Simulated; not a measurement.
**Cu wire along [111], 31 atoms a period: bands by functional and under strain**

Wanted: the relaxed geometry and the bands of the Cu wire along [111], 31 atoms a period.

Method: DFT PBE, plane waves, PAW; relaxation of a wire's period, in the first sound run; inputs show where later runs differ.

## Step 1: Set-up

The cell holds 31 atoms: 31 Cu. Cell: a = 14.500 Å, b = 14.210 Å, c = 6.287 Å, α = 90.0°, β = 90.0°, γ = 90.0°. Vacuum lies along a and b. The structure's axis is c.

## Step 2: Relaxing the period

Band widths follow the bond lengths, so the wire is relaxed first. The atoms and the third cell vector are free; the box across stays fixed as vacuum. A Fermi-Dirac smearing is set since the result may be a metal. The pressure printed is a third of the stress's trace over the whole box, vacuum included; only the stress along the axis is relaxed.

The input, input.yaml:

```yaml
crystal:
  lattice:
    - [14.5, 0.0, 0.0]
    - [0.0, 14.21, 0.0]
    - [0.0, 0.0, 6.2873444315]
  atoms:
    - { symbol: Cu, position: [0.322993021, 0.499989672, 0.0] }
    - { symbol: Cu, position: [0.411503284, 0.656422602, 0.0] }
    - { symbol: Cu, position: [0.500013546, 0.499989672, 0.0] }
    - { symbol: Cu, position: [0.588523809, 0.656422602, 0.0] }
    - { symbol: Cu, position: [0.234482759, 0.447845362, 0.333333333] }
    - { symbol: Cu, position: [0.322993021, 0.291412431, 0.333333333] }
    - { symbol: Cu, position: [0.322993021, 0.604278292, 0.333333333] }
    - { symbol: Cu, position: [0.411503284, 0.447845362, 0.333333333] }
    - { symbol: Cu, position: [0.411503284, 0.760711223, 0.333333333] }
    - { symbol: Cu, position: [0.500013546, 0.604278292, 0.333333333] }
    - { symbol: Cu, position: [0.500013546, 0.291412431, 0.333333333] }
    - { symbol: Cu, position: [0.588523809, 0.447845362, 0.333333333] }
    - { symbol: Cu, position: [0.588523809, 0.760711223, 0.333333333] }
    - { symbol: Cu, position: [0.677034072, 0.291412431, 0.333333333] }
    - { symbol: Cu, position: [0.677034072, 0.604278292, 0.333333333] }
    - { symbol: Cu, position: [0.765544334, 0.447845362, 0.333333333] }
    - { symbol: Cu, position: [0.234482759, 0.552133982, 0.666666667] }
    - { symbol: Cu, position: [0.322993021, 0.708566912, 0.666666667] }
    - { symbol: Cu, position: [0.322993021, 0.395701051, 0.666666667] }
    - { symbol: Cu, position: [0.411503284, 0.239268121, 0.666666667] }
    - { symbol: Cu, position: [0.411503284, 0.552133982, 0.666666667] }
    - { symbol: Cu, position: [0.500013546, 0.395701051, 0.666666667] }
    - { symbol: Cu, position: [0.500013546, 0.708566912, 0.666666667] }
    - { symbol: Cu, position: [0.588523809, 0.239268121, 0.666666667] }
    - { symbol: Cu, position: [0.588523809, 0.552133982, 0.666666667] }
    - { symbol: Cu, position: [0.677034072, 0.708566912, 0.666666667] }
    - { symbol: Cu, position: [0.677034072, 0.395701051, 0.666666667] }
    - { symbol: Cu, position: [0.765544334, 0.552133982, 0.666666667] }
    - { symbol: Cu, position: [0.411503284, 0.343556741, 0.0] }
    - { symbol: Cu, position: [0.588523809, 0.343556741, 0.0] }
    - { symbol: Cu, position: [0.677034072, 0.499989672, 0.0] }
kpoints:
  mp_grid: { grid: [1, 1, 13] }
scf:
  occupations: { method: fermi_dirac, width: 0.05 }
hamiltonian:
  xc: pbe
relax:
  cell: { fix: [a, b, alpha, beta, gamma] }
  max_steps: 60
```

Started as:

```sh
> dft run input.yaml --threads 4 --pin off --max-ram 16384MiB --backend cpu --events-out ev --progress --plain --runs-dir out
```

Numbers of over 12 decimals in the logs are rounded to 6 here.

Output:

```text
Engine: dft, aarch64-unknown-linux-gnu
Pseudopotentials: kind: paw
Pseudopotential: Cu, paw, valence charge 19, recommended cutoff 420 eV (normal), Cu.paw
Functional definition: PBE
  parameter kappa = 0.804
  parameter beta = 0.066725
  exchange = pbe_x(kappa = kappa, mu = beta*pi^2/3)
  correlation = pbe_c(beta = beta)
Crystal: 31 atoms, lattice volume = 1295.476 Å³
Basis set: ecut = 420 eV, 25351 PW (Γ), exchange–correlation on 200×192×90 points (8 copies of the dense FFT grid, shifted against one another)
Bands: 354, of which v1, the nominal top of the filled ones, is band 295 counted from 1 (294 counted from 0)
Symmetry: 4 space group operations
Space group: P2/m (ITA 10), of the structure as read, at distance tolerance 1.1e-4 Å
k-points: 7 of 13
Non-local potential: Cu, projectors of the file, l = 0: 3, l = 1: 2, l = 2: 3, l = 3: 1
PAW form: soft (Blöchl's): semilocal exchange-correlation on the pseudo side does not see the compensation charge
PAW one-centre angular grid: Cu, 590 points (default); XC on 64 Gauss nodes
Initial density: superposition of atomic densities (neutral atoms: chi_scale 0, normalization atom), corrected by the library's trained network
Initial wavefunctions: pseudopotential atomic-orbital guess
Functional: x = pbe(κ = 0.804, μ = 0.219515), c = pbe(β = 0.066725)
SCF iter   1: F=—  HF=-205361.680033 eV  |F-HF|=—  |Δ(HF+E_count)|=         —  Δρ=2.12e-3  dr2=5.92e-2  ethr=1.77e-3  ⟨swp⟩=6.0  Hψ=9655  notcnv=0  defer=225
preconditioner: auto → LDOS  [insulator: Δε(μ)=0.128 eV  Ē_g=6.916 eV  σ=0.050 eV  W_gap=0.56  n_scr=292 (ndim 8)  ℏωp=19.1 eV  f_vac=0.622  D(μ)=11.11/eV (n_scr^D=42)  ε∞_Penn≈8.6  β→1.0]
SCF iter   2: F=—  HF=-205361.725435 eV  |F-HF|=—  |Δ(HF+E_count)|=   4.54e-2  Δρ=3.37e-3  dr2=9.70e-2  ethr=1.00e-5  ⟨swp⟩=3.0  Hψ=5211  notcnv=0  defer=305
SCF iter   3: F=—  HF=-205361.724035 eV  |F-HF|=—  |Δ(HF+E_count)|=   1.40e-3  Δρ=3.12e-3  dr2=7.20e-2  ethr=1.00e-5  ⟨swp⟩=2.0  Hψ=4346  notcnv=0  defer=305
SCF iter   4: F=—  HF=-205361.710209 eV  |F-HF|=—  |Δ(HF+E_count)|=   1.38e-2  Δρ=1.26e-3  dr2=1.20e-2  ethr=1.00e-5  ⟨swp⟩=2.0  Hψ=3096  notcnv=0  defer=305
SCF iter   5: F=—  HF=-205361.707544 eV  |F-HF|=—  |Δ(HF+E_count)|=   2.67e-3  Δρ=2.91e-4  dr2=6.05e-4  ethr=2.04e-6  ⟨swp⟩=2.0  Hψ=4183  notcnv=0  defer=305
SCF iter   6: F=—  HF=-205361.707398 eV  |F-HF|=—  |Δ(HF+E_count)|=   1.46e-4  Δρ=7.69e-5  dr2=5.98e-5  ethr=1.03e-7  ⟨swp⟩=3.6  Hψ=5203  notcnv=0  defer=305
SCF iter   7: F=—  HF=-205361.706993 eV  |F-HF|=—  |Δ(HF+E_count)|=   4.04e-4  Δρ=3.39e-5  dr2=1.22e-5  ethr=1.02e-8  ⟨swp⟩=2.0  Hψ=3407  notcnv=0  defer=305
SCF iter   8: F=—  HF=-205361.706993 eV  |F-HF|=—  |Δ(HF+E_count)|=   1.32e-7  Δρ=1.40e-5  dr2=2.28e-6  ethr=2.07e-9  ⟨swp⟩=2.0  Hψ=3213  notcnv=0  defer=305
SCF iter   9: F=—  HF=-205361.706994 eV  |F-HF|=—  |Δ(HF+E_count)|=   5.98e-7  Δρ=5.05e-6  dr2=3.79e-7  ethr=3.88e-10  ⟨swp⟩=2.0  Hψ=3332  notcnv=0  defer=305
SCF iter  10: F=—  HF=-205361.706994 eV  |F-HF|=—  |Δ(HF+E_count)|=   2.53e-7  Δρ=3.89e-6  dr2=1.39e-7  ethr=1.70e-11  ⟨swp⟩=4.6  Hψ=8491  notcnv=0
SCF iter  11: F=-205361.706994 eV  HF=-205361.706994 eV  |F-HF|=8.38e-9  |Δ(HF+E_count)|=   6.37e-9  Δρ=1.26e-6  dr2=1.74e-8  ethr=1.70e-11  ⟨swp⟩=4.0  Hψ=7557  notcnv=0
SCF 1 converged in 11 iterations: F = -205361.706994 eV  dr2 = 1.74e-8
  greatest PAW one-centre occupation: 1.000 electrons in one spin orbital (limit 2), on the Cu atom at site 25 (counted from 0), in its partial waves of l = 0
relax step   1: F+E_penalty+E_count = -205361.70699406 eV  Δ(F+E_penalty+E_count) = +0.000e0 eV  max|allowed force component| = 6.494e-1 eV/Å  Δτ_max = 0.0000 Å  P = -1.879 GPa  Ω = 1295.476 Å³  fix = [a, b, alpha, beta, gamma]  reactions: a -1.677, b -1.681 GPa; alpha -0.002 GPa/rad  (11 SCF iters, dr2 threshold 1.00e-7 eV, accepted)
Crystal: 31 atoms, lattice volume = 1280.787 Å³
Basis set: ecut = 420 eV, 25071 PW (Γ), exchange–correlation on 200×192×90 points (8 copies of the dense FFT grid, shifted against one another)
Initial density: handed on by an earlier stage of this run
Initial wavefunctions: those handed on with the density
iter 1 solved again at ethr=6.66e-5 eV; its pass at ethr=3.10e-3 eV (dr2=3.92e-1 eV) is discarded
SCF iter   1: F=—  HF=-205362.376247 eV  |F-HF|=—  |Δ(HF+E_count)|=         —  Δρ=7.06e-3  dr2=3.99e-1  ethr=6.66e-5  ⟨swp⟩=4.7  Hψ=12047  notcnv=0
preconditioner: auto → LDOS  [metal: Δε(μ)=0.092 eV  Ē_g=7.003 eV  σ=0.050 eV  W_gap=0.43  n_scr=288 (ndim 8)  ℏωp=19.2 eV  f_vac=0.627  D(μ)=11.76/eV (n_scr^D=42)  β→1.0]
SCF iter   2: F=—  HF=-205362.670145 eV  |F-HF|=—  |Δ(HF+E_count)|=   2.94e-1  Δρ=1.55e-2  dr2=1.74e0  ethr=6.66e-5  ⟨swp⟩=2.6  Hψ=5165  notcnv=0  recentre
SCF iter   3: F=—  HF=-205362.305489 eV  |F-HF|=—  |Δ(HF+E_count)|=   3.65e-1  Δρ=3.52e-3  dr2=9.68e-2  ethr=6.66e-5  ⟨swp⟩=2.0  Hψ=4885  notcnv=0  defer=316
SCF iter   4: F=—  HF=-205362.284934 eV  |F-HF|=—  |Δ(HF+E_count)|=   2.06e-2  Δρ=9.55e-4  dr2=8.16e-3  ethr=1.64e-5  ⟨swp⟩=2.0  Hψ=3427  notcnv=0  defer=316
SCF iter   5: F=—  HF=-205362.283738 eV  |F-HF|=—  |Δ(HF+E_count)|=   1.20e-3  Δρ=2.32e-4  dr2=5.70e-4  ethr=1.39e-6  ⟨swp⟩=2.0  Hψ=3352  notcnv=0  defer=316
SCF iter   6: F=—  HF=-205362.283441 eV  |F-HF|=—  |Δ(HF+E_count)|=   2.97e-4  Δρ=8.30e-5  dr2=6.60e-5  ethr=9.68e-8  ⟨swp⟩=2.1  Hψ=3360  notcnv=0  defer=316
SCF iter   7: F=—  HF=-205362.283469 eV  |F-HF|=—  |Δ(HF+E_count)|=   2.79e-5  Δρ=5.23e-5  dr2=2.02e-5  ethr=1.12e-8  ⟨swp⟩=2.0  Hψ=4192  notcnv=0  defer=316
SCF iter   8: F=-205362.283470 eV  HF=-205362.283472 eV  |F-HF|=1.96e-6  |Δ(HF+E_count)|=   3.88e-6  Δρ=1.76e-5  dr2=2.72e-6  ethr=5.26e-10  ⟨swp⟩=3.0  Hψ=10077  notcnv=0
SCF 2 converged in 8 iterations: F = -205362.283470 eV  dr2 = 2.72e-6
relax step   2: F+E_penalty+E_count = -205362.28347042 eV  Δ(F+E_penalty+E_count) = -5.765e-1 eV  max|allowed force component| = 3.511e-1 eV/Å  Δτ_max = 0.0659 Å  P = -0.914 GPa  Ω = 1280.787 Å³  energy of the carried Pulay correction = +3.141e-3 eV  fix = [a, b, alpha, beta, gamma]  reactions: a -0.775, b -0.777 GPa; alpha -0.002 GPa/rad  (8 SCF iters, dr2 threshold 3.10e-6 eV, accepted)
Crystal: 31 atoms, lattice volume = 1262.457 Å³
Basis set: ecut = 420 eV, 24711 PW (Γ), exchange–correlation on 200×192×90 points (8 copies of the dense FFT grid, shifted against one another)
iter 1 solved again at ethr=1.01e-4 eV; its pass at ethr=3.10e-3 eV (dr2=5.94e-1 eV) is discarded
SCF iter   1: F=—  HF=-205362.641611 eV  |F-HF|=—  |Δ(HF+E_count)|=         —  Δρ=8.84e-3  dr2=6.04e-1  ethr=1.01e-4  ⟨swp⟩=3.7  Hψ=12120  notcnv=0
[...]
eigensolver tolerance schedule: the retry pair's looser diagonalisation over-reported the residual by 1441.10 of it (diagonalisation noise at 0.87 of the residual, at the tolerance the schedule requests for it); recorded, not acted on — ethr = c·dr2/N_el stays at c = 1.0e-1
preconditioner: auto → LDOS  [metal: Δε(μ)=0.054 eV  Ē_g=7.210 eV  σ=0.050 eV  W_gap=0.26  n_scr=288 (ndim 8)  ℏωp=19.3 eV  f_vac=0.632  D(μ)=11.79/eV (n_scr^D=42)  β→1.0]
SCF iter   2: F=—  HF=-205362.505313 eV  |F-HF|=—  |Δ(HF+E_count)|=   3.81e-4  Δρ=1.29e-4  dr2=1.25e-4  ethr=6.92e-10  ⟨swp⟩=3.1  Hψ=5832  notcnv=0
SCF iter   3: F=—  HF=-205362.505305 eV  |F-HF|=—  |Δ(HF+E_count)|=   7.03e-6  Δρ=1.20e-4  dr2=1.00e-4  ethr=6.92e-10  ⟨swp⟩=3.0  Hψ=5678  notcnv=0
SCF iter   4: F=—  HF=-205362.505286 eV  |F-HF|=—  |Δ(HF+E_count)|=   1.99e-5  Δρ=4.49e-5  dr2=1.40e-5  ethr=6.92e-10  ⟨swp⟩=2.1  Hψ=4542  notcnv=0
SCF iter   5: F=—  HF=-205362.505283 eV  |F-HF|=—  |Δ(HF+E_count)|=   2.74e-6  Δρ=1.31e-5  dr2=1.28e-6  ethr=6.92e-10  ⟨swp⟩=2.0  Hψ=4094  notcnv=0
SCF iter   6: F=—  HF=-205362.505283 eV  |F-HF|=—  |Δ(HF+E_count)|=   2.38e-7  Δρ=1.74e-6  dr2=3.80e-8  ethr=2.17e-10  ⟨swp⟩=2.0  Hψ=3535  notcnv=0
SCF iter   7: F=—  HF=-205362.505283 eV  |F-HF|=—  |Δ(HF+E_count)|=   1.72e-9  Δρ=1.13e-6  dr2=1.14e-8  ethr=6.46e-12  ⟨swp⟩=2.0  Hψ=4309  notcnv=0
SCF iter   8: F=—  HF=-205362.505283 eV  |F-HF|=—  |Δ(HF+E_count)|=   1.54e-9  Δρ=2.41e-7  dr2=6.09e-10  ethr=1.94e-12  ⟨swp⟩=2.0  Hψ=4456  notcnv=0
SCF iter   9: F=-205362.505283 eV  HF=-205362.505283 eV  |F-HF|=2.33e-10  |Δ(HF+E_count)|=  4.37e-10  Δρ=1.21e-7  dr2=1.59e-10  ethr=1.00e-12  ⟨swp⟩=4.4  Hψ=7800  notcnv=0
SCF 6 converged in 9 iterations: F = -205362.505283 eV  dr2 = 1.59e-10
relax step   6: F+E_penalty+E_count = -205362.50528261 eV  Δ(F+E_penalty+E_count) = +8.294e-3 eV  max|allowed force component| = 5.876e-3 eV/Å  Δτ_max = 0.0000 Å  P = +0.024 GPa  Ω = 1264.867 Å³  fix = [a, b, alpha, beta, gamma]  reactions: a +0.026, b +0.025 GPa; alpha -0.003 GPa/rad  stress off target by 2.19e-2 GPa on what of the cell is left free  SCF on the basis re-selected at this cell (its energy is not comparable with the rows above)  (9 SCF iters)
basis re-selected at this cell: Δ(F+E_penalty+E_count) = +8.294e-3 eV, ΔP = +0.009 GPa vs the last step (what re-selecting the basis moved, of the pressure what is left beyond the Pulay correction that the steps carried, after the strain that the cell walked since its last selection, with what the two solves' SCF thresholds leave and, on support functions, any second-order correction that the steps lacked; it is no m [...]
SCF converged after 9 iterations
Free energy (F): -205362.505283 eV
Harris-Foulkes:  -205362.505283 eV  (|F-HF|=2.33e-10)
Internal energy: -205362.408437 eV  (E = F + TS)
E sigma→0 (E₀):  -205362.456860 eV
Entropy (-TS):   -0.096845 eV (-3.124 meV/atom)
Fermi energy:    1.860212 eV
--- Per-component energies (eV) ---
  E_band       = -19761.983227
  E_kinetic    = 9294.428939
  E_local      = -607133.579278  (includes V_loc(G=0)·N_el)
  E_nonlocal   = 12177.095505
  E_hartree    = 291800.524732
  E_xc         = -2742.051549
  E_vxc        = -3535.027799  (∫ρ·V_xc dr)
  E_paw        = -51634.887337  (= ΣΔE_a)
  E_vpaw       = -14165.962708  (= ΣTr[D̂ρ^β])
  E_aug_tail   = 0.008702  (compensation charges beyond the density's cutoff)
  E_ewald      = 142876.051849
  E_smearing   = -0.096845  (= −TS)
  E_closure    = -0.000000  (closes the sum)
  Σ components = -205362.505283   (vs F -205362.505283, Δ=0.00e0)
--- Forces (eV/Å), atoms counted from 1 ---
  atom   1  Cu     0.00059643    -0.00000000     0.00000000
  atom   2  Cu     0.00036860    -0.00059725    -0.00013736
  atom   3  Cu    -0.00000000     0.00000000     0.00000000
  atom   4  Cu    -0.00036860    -0.00059725    -0.00013736
  atom   5  Cu     0.00125938     0.00007439    -0.00107213
  atom   6  Cu     0.00067282     0.00091567    -0.00112884
  atom   7  Cu    -0.00501579     0.00286789    -0.00048838
  atom   8  Cu     0.00110607     0.00065238    -0.00368267
  atom   9  Cu     0.00050034    -0.00119718    -0.00104221
  atom  10  Cu     0.00000000    -0.00124877    -0.00362650
  atom  11  Cu    -0.00000000    -0.00587609    -0.00046098
  atom  12  Cu    -0.00110607     0.00065238    -0.00368267
  atom  13  Cu    -0.00050034    -0.00119718    -0.00104221
  atom  14  Cu    -0.00067282     0.00091567    -0.00112884
  atom  15  Cu     0.00501579     0.00286789    -0.00048838
  atom  16  Cu    -0.00125938     0.00007439    -0.00107213
  atom  17  Cu     0.00125938    -0.00007439     0.00107213
  atom  18  Cu     0.00067282    -0.00091567     0.00112884
  atom  19  Cu    -0.00501579    -0.00286789     0.00048838
  atom  20  Cu     0.00050034     0.00119718     0.00104221
  atom  21  Cu     0.00110607    -0.00065238     0.00368267
  atom  22  Cu    -0.00000000     0.00124877     0.00362650
  atom  23  Cu     0.00000000     0.00587609     0.00046098
  atom  24  Cu    -0.00050034     0.00119718     0.00104221
  atom  25  Cu    -0.00110607    -0.00065238     0.00368267
  atom  26  Cu    -0.00067282    -0.00091567     0.00112884
  atom  27  Cu     0.00501579    -0.00286789     0.00048838
  atom  28  Cu    -0.00125938    -0.00007439     0.00107213
  atom  29  Cu     0.00036860     0.00059725     0.00013736
  atom  30  Cu    -0.00036860     0.00059725     0.00013736
  atom  31  Cu    -0.00059643     0.00000000    -0.00000000
  max |Σ_I F_I| component: 2.93e-18 eV/Å
--- Stress (GPa, compression-positive) ---
        0.025505       0.000000      -0.000000
        0.000000       0.024654       0.003466
       -0.000000       0.003466       0.021944
  P = ⅓ Tr σ = 0.0240 GPa (0.240 kbar)
--- Relaxed structure (5 steps of the walk, 4 accepted, 1 SCFs on fresh bases) ---
  F+E_penalty+E_count = -205362.50528261 eV   max|allowed force component| = 5.876e-3 eV/Å   (the final SCF, on the basis selected at the relaxed cell)
  cell:  # Å, volume = 1264.8671 Å³
    - [14.5, 0, 0]
    - [0, 14.21, 0]
    - [0, 0, 6.138791]
  atoms:
    - { symbol: Cu, position: [0.322155, 0.499990, 0] }
    - { symbol: Cu, position: [0.411056, 0.657194, -9.165857818176512e-5] }
    - { symbol: Cu, position: [0.500014, 0.499990, 0] }
    - { symbol: Cu, position: [0.588971, 0.657194, -9.165857818176512e-5] }
    - { symbol: Cu, position: [0.243160, 0.449734, 0.337283] }
    - { symbol: Cu, position: [0.328916, 0.298055, 0.337325] }
    - { symbol: Cu, position: [0.321722, 0.605023, 0.325975] }
    - { symbol: Cu, position: [0.412803, 0.448617, 0.330187] }
    - { symbol: Cu, position: [0.414176, 0.752108, 0.337139] }
    - { symbol: Cu, position: [0.500014, 0.602775, 0.330067] }
    - { symbol: Cu, position: [0.500014, 0.289985, 0.326179] }
    - { symbol: Cu, position: [0.587224, 0.448617, 0.330187] }
    - { symbol: Cu, position: [0.585851, 0.752108, 0.337139] }
    - { symbol: Cu, position: [0.671111, 0.298055, 0.337325] }
    - { symbol: Cu, position: [0.678306, 0.605023, 0.325975] }
    - { symbol: Cu, position: [0.756867, 0.449734, 0.337283] }
    - { symbol: Cu, position: [0.243160, 0.550246, 0.662717] }
    - { symbol: Cu, position: [0.328916, 0.701924, 0.662675] }
    - { symbol: Cu, position: [0.321722, 0.394956, 0.674025] }
    - { symbol: Cu, position: [0.414176, 0.247871, 0.662861] }
    - { symbol: Cu, position: [0.412803, 0.551362, 0.669813] }
    - { symbol: Cu, position: [0.500014, 0.397204, 0.669933] }
    - { symbol: Cu, position: [0.500014, 0.709994, 0.673821] }
    - { symbol: Cu, position: [0.585851, 0.247871, 0.662861] }
    - { symbol: Cu, position: [0.587224, 0.551362, 0.669813] }
    - { symbol: Cu, position: [0.671111, 0.701924, 0.662675] }
    - { symbol: Cu, position: [0.678306, 0.394956, 0.674025] }
    - { symbol: Cu, position: [0.756867, 0.550246, 0.662717] }
    - { symbol: Cu, position: [0.411056, 0.342785, 9.16585781817651e-5] }
    - { symbol: Cu, position: [0.588971, 0.342785, 9.16585781817651e-5] }
    - { symbol: Cu, position: [0.677872, 0.499990, 0] }
```

Wall time 9.5 min (4 threads of Arm Neoverse V1, shared host); peak memory 8.1 GiB; 38 min of CPU time.

The steps of the relaxation:

```csv
step,energy less that of the first step (eV),largest force component (eV/Å),pressure (GPa),volume (Å³)
1,0.0000,0.6494,-1.88,1295.48
2,-0.5765,0.3511,-0.91,1280.79
3,-0.7940,0.0963,0.28,1262.46
4,-0.7314,0.1855,-0.50,1270.97
5,-0.8066,0.0058,0.02,1264.87
6*,-0.7983,0.0059,0.02,1264.87
```

Relaxation steps marked * repeat the geometry before them on a plane-wave basis chosen anew for their cell, so energy and pressure can jump there. Relaxation step 4 was tried and not accepted.

The run keeps the 4 symmetry operations that it works with, so distortions that break them were not tested.

```csv
cell as run,before,after,change
c (Å),6.287,6.139,-2.4 %
```

The atoms that moved most (Å, along periodic axes as changes of fractional coordinates times the final cell, across vacuum about the mean position):

```csv
atom,dx,dy,dz,length
Cu28,-0.126,-0.027,-0.024,0.131
Cu16,-0.126,0.027,0.024,0.131
Cu17,0.126,-0.027,-0.024,0.131
Cu5,0.126,0.027,0.024,0.131
Cu13,-0.039,-0.122,0.023,0.130
Cu9,0.039,-0.122,0.023,0.130
Cu24,-0.039,0.122,-0.023,0.130
Cu20,0.039,0.122,-0.023,0.130
```

Final coordinates:

```cif
data_structure
_symmetry_space_group_name_H-M 'P 1'
_symmetry_Int_Tables_number 1
_cell_length_a 14.5000
_cell_length_b 14.2100
_cell_length_c 6.1388
_cell_angle_alpha 90.000
_cell_angle_beta 90.000
_cell_angle_gamma 90.000
_cell_volume 1264.87
loop_
_atom_site_label
_atom_site_type_symbol
_atom_site_fract_x
_atom_site_fract_y
_atom_site_fract_z
_atom_site_occupancy
Cu1 Cu 0.32216 0.49999 0.00000 1
Cu2 Cu 0.41106 0.65719 0.99991 1
Cu3 Cu 0.50001 0.49999 0.00000 1
Cu4 Cu 0.58897 0.65719 0.99991 1
Cu5 Cu 0.24316 0.44973 0.33728 1
Cu6 Cu 0.32892 0.29806 0.33733 1
Cu7 Cu 0.32172 0.60502 0.32598 1
Cu8 Cu 0.41280 0.44862 0.33019 1
Cu9 Cu 0.41418 0.75211 0.33714 1
Cu10 Cu 0.50001 0.60278 0.33007 1
Cu11 Cu 0.50001 0.28999 0.32618 1
Cu12 Cu 0.58722 0.44862 0.33019 1
Cu13 Cu 0.58585 0.75211 0.33714 1
Cu14 Cu 0.67111 0.29806 0.33733 1
Cu15 Cu 0.67831 0.60502 0.32598 1
Cu16 Cu 0.75687 0.44973 0.33728 1
Cu17 Cu 0.24316 0.55025 0.66272 1
Cu18 Cu 0.32892 0.70192 0.66267 1
Cu19 Cu 0.32172 0.39496 0.67402 1
Cu20 Cu 0.41418 0.24787 0.66286 1
Cu21 Cu 0.41280 0.55136 0.66981 1
Cu22 Cu 0.50001 0.39720 0.66993 1
Cu23 Cu 0.50001 0.70999 0.67382 1
Cu24 Cu 0.58585 0.24787 0.66286 1
Cu25 Cu 0.58722 0.55136 0.66981 1
Cu26 Cu 0.67111 0.70192 0.66267 1
Cu27 Cu 0.67831 0.39496 0.67402 1
Cu28 Cu 0.75687 0.55025 0.66272 1
Cu29 Cu 0.41106 0.34279 0.00009 1
Cu30 Cu 0.58897 0.34279 0.00009 1
Cu31 Cu 0.67787 0.49999 0.00000 1
```

This step gave:

- energy at zero smearing: -205362.4569 eV
- cell length along the wire: 6.139 Å

The cell's length comes to 6.139 Å with spin left out.

(Continued in part 2 of 4.)

[Logs are printed without paths, hosts, clocks, repeated set-up lines and the standing remarks that a program may print on its own settings, such as how far it seeks lower states.]

[Hosts, paths, dates, database ids (printed as entryN), source tags and the programs' standing remarks are cut or masked in the printed files.]
